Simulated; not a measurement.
# InP/GaAs: short-period superlattices

Aim: gap, minibands and decay constants of InP/GaAs superlattices of several periods. The crystals are InP zinc blende(111) and GaAs zinc blende(111), on a common net of side 4.14 Å (-1.8 % and +1.8 % against typed lattice constants near PBE's). Layer spacings come from each crystal relaxed along the normal on that net, and the joins take the mean spacing. The stacks are then relaxed. The first steps treat the bulk crystals alone. r2SCAN has lattice constants of its own, so the true strain differs.

Main program and level: unnamed code; r2SCAN DFT, plane waves, PAW files, in the first sound run; inputs show where later runs differ.

Most raw output is cut from this account.

## (1) The starting structure

The structure is trigonal, space group R3m (No. 160). Conventional cell: a = 4.140 Å, b = 4.140 Å, c = 10.451 Å, α = 90.00°, β = 90.00°, γ = 120.00°. Nearest to In lie 4 P at 2.54 to 2.61 Å. P has 4 In at 2.54 to 2.61 Å nearest. Farther neighbours are not listed.

## (2) Relaxing along the normal, strain -0.0176, crystal InP zinc blende(111)

The crystal is held to the common net and relaxed along the normal.

input.yaml reads:

```yaml
crystal:
  lattice:
    - [4.14, 0.0, 0.0]
    - [-2.07, 3.5853451717, 0.0]
    - [0.0, 0.0, 10.4505175077]
  atoms:
    - { symbol: In, position: [0.0, 0.0, 0.0] }
    - { symbol: P, position: [0.0, 0.0, 0.25] }
    - { symbol: In, position: [0.3333333333, 0.6666666667, 0.3333333333] }
    - { symbol: P, position: [0.3333333333, 0.6666666667, 0.5833333333] }
    - { symbol: In, position: [0.6666666667, 0.3333333333, 0.6666666667] }
    - { symbol: P, position: [0.6666666667, 0.3333333333, 0.9166666667] }
kpoints:
  mp_grid: { grid: [6, 6, 4] }
scf:
  occupations: { method: fixed }
  max_iter: 120
hamiltonian:
  xc: r2scan
output: {}
relax:
  f_tol: 0.01
  max_steps: 40
  cell: { fix: [a, b, angles] }
```

The run is started by

```console
> dft run input.yaml --threads 4 --pin off --max-ram 8192MiB --backend cpu --events-out ev --progress --plain --runs-dir out
```

It took 25 s on 4 threads of Arm Neoverse V1, shared host; peak memory 0.74 GiB; 97 s of CPU time.

The steps of the relaxation:

```
step  energy less that of the first step (eV)  largest force component (eV/Å)  pressure (GPa)  volume (Å³)
   1                                   0.0000                          0.2336           -0.14       155.12
   2                                  -0.0254                          0.0417            1.44       151.51
   3                                  -0.0290                          0.0064            0.85       152.72
   4                                  -0.0290                          0.0005            0.90       152.61
  5*                                  -0.0288                          0.0005            0.90       152.61
```

Relaxation steps marked * repeat the geometry before them on a plane-wave basis chosen anew for their cell, so energy and pressure can jump there.

The run keeps the 18 symmetry operations that it works with, so distortions that break them were not tested.

```
conventional cell, symmetrised  before   after  change
                         a (Å)   4.140   4.140  +0.0 %
                         b (Å)   4.140   4.140  +0.0 %
                         c (Å)  10.451  10.282  -1.6 %
              volume (Å³/atom)   25.85   25.44  -1.6 %
```

Final coordinates:

```xyz
6
Lattice="4.1400 0.0000 0.0000 -2.0700 3.5853 0.0000 0.0000 0.0000 10.2817" Properties=species:S:1:pos:R:3 pbc="T T T"
In    0.0000    0.0000    0.0080
P     0.0000    0.0000    2.5625
In    0.0000    2.3902    3.4352
P     0.0000    2.3902    5.9897
In    2.0700    1.1951    6.8624
P     2.0700    1.1951    9.4169
```

This step gave:

| Quantity | Value |
| --- | --- |
| free energy | -19115.1915 eV |
| Fermi energy | 6.717 eV |
| pressure | 0.8983 GPa |

The relaxation ends with a largest force component of 4.6e-4 eV/Å.

## (3) The bulk crystal and its band edges, strain -0.0176, crystal InP zinc blende(111)

The band edges of this cell are searched, off the mesh as well.

input.yaml reads:

```yaml
crystal:
  lattice:
    - [4.14, 0.0, 0.0]
    - [-2.07, 3.5853451717, 0.0]
    - [0.0, 0.0, 10.281671721]
  atoms:
    - { symbol: In, position: [0.0, 0.0, 0.0007734144] }
    - { symbol: P, position: [0.0, 0.0, 0.2492265856] }
    - { symbol: In, position: [0.3333333333, 0.6666666667, 0.3341067477] }
    - { symbol: P, position: [0.3333333333, 0.6666666667, 0.582559919] }
    - { symbol: In, position: [0.6666666667, 0.3333333333, 0.667440081] }
    - { symbol: P, position: [0.6666666667, 0.3333333333, 0.9158932523] }
kpoints:
  mp_grid: { grid: [8, 8, 4] }
  band_path: { path: [VBM, CBM], npoints: 24 }
scf:
  occupations: { method: fixed }
  max_iter: 120
hamiltonian:
  xc: r2scan
output:
  eigenvalues: true
checkpoint:
  write: InP.run
  compress: false
  write_wavefunctions: false
```

It took 26 s on 4 threads; peak memory 0.74 GiB; 1.7 min of CPU time.

Numbers from this step:

- free energy: -19115.2053 eV
- Fermi energy: 6.714 eV
- gap on the k-mesh: 1.066 eV
- gap on path: 1.066 eV, by band count; negative where bands overlap
- edge places on path: 0, 0 1/A along the path

Levels at VBM (eV): -4.71, -4.71, -0.77, -0.77, -0.77, -0.77, -0.10, 0.00, 0.00, 1.07, 2.08, 2.08, 4.30, 4.45, 4.45.

The searched edges give 1.07 eV, as on the mesh.

## (4) Relaxing along the normal, strain 0.0182, crystal GaAs zinc blende(111)

System of this step: GaAs. The structure is trigonal, space group R3m (No. 160). Conventional cell: a = 4.140 Å, b = 4.140 Å, c = 9.832 Å, α = 90.00°, β = 90.00°, γ = 120.00°. Nearest to Ga lie 4 As at 2.46 to 2.53 Å. Nearest to As lie 4 Ga at 2.46 to 2.53 Å. Farther neighbours are not listed.

input.yaml reads:

```yaml
crystal:
  lattice:
    - [4.14, 0.0, 0.0]
    - [-2.07, 3.5853451717, 0.0]
    - [0.0, 0.0, 9.8321753694]
  atoms:
    - { symbol: Ga, position: [0.0, 0.0, 0.0] }
    - { symbol: As, position: [0.0, 0.0, 0.25] }
    - { symbol: Ga, position: [0.3333333333, 0.6666666667, 0.3333333333] }
    - { symbol: As, position: [0.3333333333, 0.6666666667, 0.5833333333] }
    - { symbol: Ga, position: [0.6666666667, 0.3333333333, 0.6666666667] }
    - { symbol: As, position: [0.6666666667, 0.3333333333, 0.9166666667] }
kpoints:
  mp_grid: { grid: [6, 6, 4] }
scf:
  occupations: { method: fixed }
  max_iter: 120
hamiltonian:
  xc: r2scan
output: {}
relax:
  f_tol: 0.01
  max_steps: 40
  cell: { fix: [a, b, angles] }
```

Elapsed: 29 s, on 4 threads; peak memory 0.78 GiB.

Step by step:

```
step  energy less that of the first step (eV)  largest force component (eV/Å)  pressure (GPa)  volume (Å³)
   1                                   0.0000                          0.1995           -4.06       145.94
   2                                  -0.0177                          0.0730           -2.78       142.55
   3                                  -0.0221                          0.0011           -3.21       143.63
  4*                                  -0.0216                          0.0011           -3.21       143.63
```

Relaxation steps marked * repeat the geometry before them on a plane-wave basis chosen anew for their cell, so energy and pressure can jump there.

Forces are held to the 18 operations that the run works with; a distortion that breaks them can't arise in this run.

```
conventional cell, symmetrised  before  after  change
                         a (Å)   4.140  4.140  +0.0 %
                         b (Å)   4.140  4.140  +0.0 %
                         c (Å)   9.832  9.676  -1.6 %
              volume (Å³/atom)   24.32  23.94  -1.6 %
```

The atoms that moved most (Å, as changes of fractional coordinates times the final cell):

```
atom     dx     dy      dz  length
 As6  0.000  0.000   0.019   0.019
 Ga1  0.000  0.000  -0.019   0.019
 Ga3  0.000  0.000  -0.019   0.019
 As4  0.000  0.000   0.019   0.019
 Ga5  0.000  0.000  -0.019   0.019
 As2  0.000  0.000   0.019   0.019
```

The relaxed structure:

```xyz
6
Lattice="4.1400 0.0000 0.0000 -2.0700 3.5853 0.0000 0.0000 0.0000 9.6765" Properties=species:S:1:pos:R:3 pbc="T T T"
Ga    0.0000    0.0000   -0.0186
As    0.0000    0.0000    2.4377
Ga    0.0000    2.3902    3.2069
As    0.0000    2.3902    5.6632
Ga    2.0700    1.1951    6.4324
As    2.0700    1.1951    8.8887
```

Numbers from this step:

| Property | Result |
| --- | --- |
| free energy | -25967.0996 eV |
| Fermi energy | 7.312 eV |
| pressure | -3.211 GPa |

The relaxation ends with a largest force component of 0.0011 eV/Å.

## (5) The bulk crystal and its band edges, strain 0.0182, crystal GaAs zinc blende(111)

The band edges of the next crystal.

input.yaml reads:

```yaml
crystal:
  lattice:
    - [4.14, 0.0, 0.0]
    - [-2.07, 3.5853451717, 0.0]
    - [0.0, 0.0, 9.6764786734]
  atoms:
    - { symbol: Ga, position: [0.0, 0.0, -0.0019190369] }
    - { symbol: As, position: [0.0, 0.0, 0.2519190369] }
    - { symbol: Ga, position: [0.3333333333, 0.6666666667, 0.3314142964] }
    - { symbol: As, position: [0.3333333333, 0.6666666667, 0.5852523703] }
    - { symbol: Ga, position: [0.6666666667, 0.3333333333, 0.6647476297] }
    - { symbol: As, position: [0.6666666667, 0.3333333333, 0.9185857036] }
kpoints:
  mp_grid: { grid: [8, 8, 4] }
  band_path: { path: [VBM, CBM], npoints: 24 }
scf:
  occupations: { method: fixed }
  max_iter: 120
hamiltonian:
  xc: r2scan
output:
  eigenvalues: true
checkpoint:
  write: GaAs.run
  compress: false
  write_wavefunctions: false
```

The job ended after 52 s (4 threads; peak memory 0.82 GiB).

This step gave:

| Item | Value |
| --- | --- |
| free energy | -25967.1214 eV |
| Fermi energy | 7.309 eV |
| gap on the k-mesh | 0.4050 eV |
| gap on path | 0.3893 eV, by band count; negative where bands overlap |
| edge places on path | 0, 0.04353 1/A along the path |

Electronic bands along the path, in eV, zero at the Fermi level (highest filled level under fixed occupations); v1 is the highest filled band, c1 the lowest empty one:

```
  point     v4     v3     v2    v1    c1    c2    c3    c4
    VBM  -1.18  -0.43  -0.25  0.02  0.57  0.94  0.94  3.74
halfway  -1.19  -0.29  -0.24  0.01  0.45  0.89  0.89  3.74
    CBM  -1.22  -0.23  -0.23  0.00  0.41  0.88  0.88  3.73
```

The searched edges give 0.389 eV, against 0.405 eV on the mesh.

## (6) Relaxation, stack InP 6 / GaAs 6, atomic layers of each crystal 6×6

System of this step: InP (6) / GaAs (6). The cell holds 12 atoms: 3 P, 3 In, 3 As and 3 Ga. Cell: a = 4.140 Å, b = 4.140 Å, c = 19.958 Å, α = 90.0°, β = 90.0°, γ = 120.0°. Regions: 0: InP, 6 atoms (3 P and 3 In); 1: GaAs, 6 atoms (3 As and 3 Ga). The structure's axis is c.

The stack is relaxed at a fixed cell, since the spacings at the joins were only estimated. The total length stays as laid.

input.yaml reads:

```yaml
crystal:
  lattice:
    - [4.14, 0.0, 0.0]
    - [-2.07, 3.5853451717, 0.0]
    - [0.0, 0.0, 19.9581503944]
  atoms:
    - { symbol: P, position: [0.0, 0.0, 0.0] }
    - { symbol: In, position: [0.3333333333, 0.6666666667, 0.043726996] }
    - { symbol: P, position: [0.3333333333, 0.6666666667, 0.1717205171] }
    - { symbol: In, position: [0.6666666667, 0.3333333333, 0.2154475131] }
    - { symbol: P, position: [0.6666666667, 0.3333333333, 0.3434410343] }
    - { symbol: In, position: [0.0, 0.0, 0.3871680303] }
    - { symbol: As, position: [0.0, 0.0, 0.5127000198] }
    - { symbol: Ga, position: [0.3333333333, 0.6666666667, 0.5512423781] }
    - { symbol: As, position: [0.3333333333, 0.6666666667, 0.674312836] }
    - { symbol: Ga, position: [0.6666666667, 0.3333333333, 0.7128551943] }
    - { symbol: As, position: [0.6666666667, 0.3333333333, 0.8359256522] }
    - { symbol: Ga, position: [0.0, 0.0, 0.8744680105] }
kpoints:
  mp_grid: { grid: [8, 8, 2] }
scf:
  occupations: { method: fixed }
  max_iter: 120
hamiltonian:
  xc: r2scan
output:
  eigenvalues: false
  forces: true
relax:
  f_tol: 0.02
  max_steps: 40
```

It took 94 s on 4 threads; peak memory 1.5 GiB.

Step by step:

```
step  energy less that of the first step (eV)  largest force component (eV/Å)
   1                                   0.0000                          1.0809
   2                                  -0.1304                          0.2180
   3                                  -0.1470                          0.0573
   4                                  -0.1478                          0.0086
```

Forces are held to the 6 operations that the run works with; a distortion that breaks them can't arise in this run.

The atoms that moved most (Å):

```
atom     dx     dy      dz  length
Ga12  0.000  0.000   0.076   0.076
  P3  0.000  0.000  -0.074   0.074
  P5  0.000  0.000  -0.074   0.074
As11  0.000  0.000   0.074   0.074
Ga10  0.000  0.000   0.072   0.072
 In4  0.000  0.000  -0.072   0.072
 In2  0.000  0.000  -0.072   0.072
 As9  0.000  0.000   0.071   0.071
```

Numbers from this step:

```yaml
free_energy: -45082.3580 eV
fermi_energy: 6.960 eV
```

The largest force component on a free atom ends at 0.0086 eV/Å.

## (7) Band edges of the superlattice, atomic layers of each crystal 6×6, k-mesh 8×8×2

The band edges of this cell are searched, off the mesh as well. The next step's energy window follows from its gap.

input.yaml reads:

```yaml
crystal:
  lattice:
    - [4.14, 0.0, 0.0]
    - [-2.07, 3.5853451717, 0.0]
    - [0.0, 0.0, 19.9581503944]
  atoms:
    - { symbol: P, position: [0.0, 0.0, -0.0035169144] }
    - { symbol: In, position: [0.3333333333, 0.6666666667, 0.0401405318] }
    - { symbol: P, position: [0.3333333333, 0.6666666667, 0.1680012541] }
    - { symbol: In, position: [0.6666666667, 0.3333333333, 0.2118603199] }
    - { symbol: P, position: [0.6666666667, 0.3333333333, 0.3397365032] }
    - { symbol: In, position: [0.0, 0.0, 0.3836527241] }
    - { symbol: As, position: [0.0, 0.0, 0.5161601892] }
    - { symbol: Ga, position: [0.3333333333, 0.6666666667, 0.5547578933] }
    - { symbol: As, position: [0.3333333333, 0.6666666667, 0.6778901018] }
    - { symbol: Ga, position: [0.6666666667, 0.3333333333, 0.7164475811] }
    - { symbol: As, position: [0.6666666667, 0.3333333333, 0.8396122747] }
    - { symbol: Ga, position: [0.0, 0.0, 0.8782657228] }
kpoints:
  mp_grid: { grid: [8, 8, 2] }
  band_path: { path: [VBM, CBM], npoints: 24 }
scf:
  occupations: { method: fixed }
  max_iter: 120
hamiltonian:
  xc: r2scan
output:
  eigenvalues: true
  write_potential: true
  write_density: true
  volumetric_format: npy
  elf: true
```

The job ended after 2.8 min (4 threads; peak memory 1.9 GiB).

This step gave:

| Property | Result |
| --- | --- |
| gap on the k-mesh | 0.6900 eV |
| gap on path | 0.6879 eV, by band count; negative where bands overlap |
| edge places on path | 0, 0.03162 1/A along the path |

The electronic bands at the labelled points (eV, zero at the Fermi level (highest filled level under fixed occupations); v1 is the highest filled band, c1 the lowest empty one):

```
  point     v4     v3     v2    v1    c1    c2    c3    c4
    VBM  -0.38  -0.14  -0.07  0.00  0.76  1.01  1.29  1.86
halfway  -0.39  -0.08  -0.06  0.00  0.71  0.99  1.27  1.84
    CBM  -0.40  -0.06  -0.06  0.00  0.69  0.98  1.26  1.84
```

ELF in the ca plane at fractional y = 0.000, with atoms of P and In and As and Ga within 0.2 Å of it. It is the smooth field of the valence electrons, not physical close to the nuclei.

Values, 6 rows by 16 columns, each cell a mean:
```
0.50 0.03 0.06 0.06 0.03 0.17 0.15 0.19 0.62 0.41 0.57 0.08 0.05 0.06 0.03 0.24
0.34 0.14 0.40 0.28 0.11 0.35 0.33 0.21 0.44 0.65 0.49 0.12 0.39 0.34 0.11 0.42
0.20 0.35 0.70 0.35 0.21 0.54 0.62 0.18 0.08 0.31 0.26 0.30 0.69 0.56 0.24 0.51
0.21 0.31 0.65 0.35 0.19 0.52 0.58 0.18 0.15 0.42 0.31 0.26 0.65 0.54 0.21 0.51
0.41 0.09 0.27 0.21 0.08 0.27 0.25 0.23 0.53 0.65 0.54 0.09 0.26 0.24 0.07 0.35
0.51 0.03 0.03 0.03 0.02 0.16 0.11 0.15 0.62 0.31 0.56 0.08 0.03 0.03 0.03 0.22
```
Columns run along c (16.0 Å, from fractional 0.05 to 0.85 of the cell), rows up along a (4.1 Å). Atoms in or near the plane, at fractional coordinates: In at (0.38, 0.00), As at (0.52, 0.00).

Electrostatic potential energy in the ca plane at fractional y = 0.000, with atoms of P and In and As and Ga within 0.2 Å of it. With pseudopotentials it is smooth inside the atoms' cores, unlike the true potential.

Ten even steps from '0' (-30 eV) to '9' (11 eV), each cell a mean:
```
00699999999999999861000378579857999999999999
15899999999999999985102688755568999999999999
78999999999999999998667899977789999999999999
98889999998889999999889999999999999999999999
98889999988888999999999999999988999998888999
88888999988888999999999999999888999988888999
98889999988889999999999999999989999998889999
88999999999999999998888999988889999999999999
57899999999999999986434789865579999999999999
02799999999999999973000488668758999999999999
00589999999999999861000277589957999999999999
```
Columns run along c (16.0 Å, from fractional 0.00 to 0.80 of the cell; values clipped at the 3rd and 97th percentile), rows up along a (4.1 Å). Atoms in or near the plane, at fractional coordinates: In at (0.38, 0.00), As at (0.52, 0.00).

Valence density in the ca plane at fractional y = 0.000, with atoms of P and In and As and Ga within 0.2 Å of it. It is the smooth field of the valence electrons, not physical close to the nuclei.

Ten steps, logarithmic in the rise over the least value, from '0' (0 e/Å³) to '9' (27 e/Å³), each cell a mean:
```
12210000000000000014676312369741000000000000
22100000000000000012454211235421000000000000
21100000000000000011221100112211000000000000
11100000011100000011110000001110000001110000
01100000111110000011100000000000000011111000
01100000112110000011100000000000000011211000
11100000111110000011100000000110000011111000
11100000001000000011111000011110000000100000
22100000000000000011332111123221000000000000
22210000000000000013565311257631000000000000
02210000000000000024786422379851000000000000
```
Columns run along c (16.0 Å, from fractional 0.00 to 0.80 of the cell), rows up along a (4.1 Å). Atoms in or near the plane, at fractional coordinates: In at (0.38, 0.00), As at (0.52, 0.00).

The searched edges give 0.688 eV, against 0.690 eV on the mesh.

[end of part 1 of 3]

[Logs are printed without paths, hosts, clocks, repeated set-up lines and the standing remarks that a program may print on its own settings, such as how far it seeks lower states.]

[Hosts, paths, dates, database ids (printed as entryN), source tags and the programs' standing remarks are cut or masked in the printed files.]
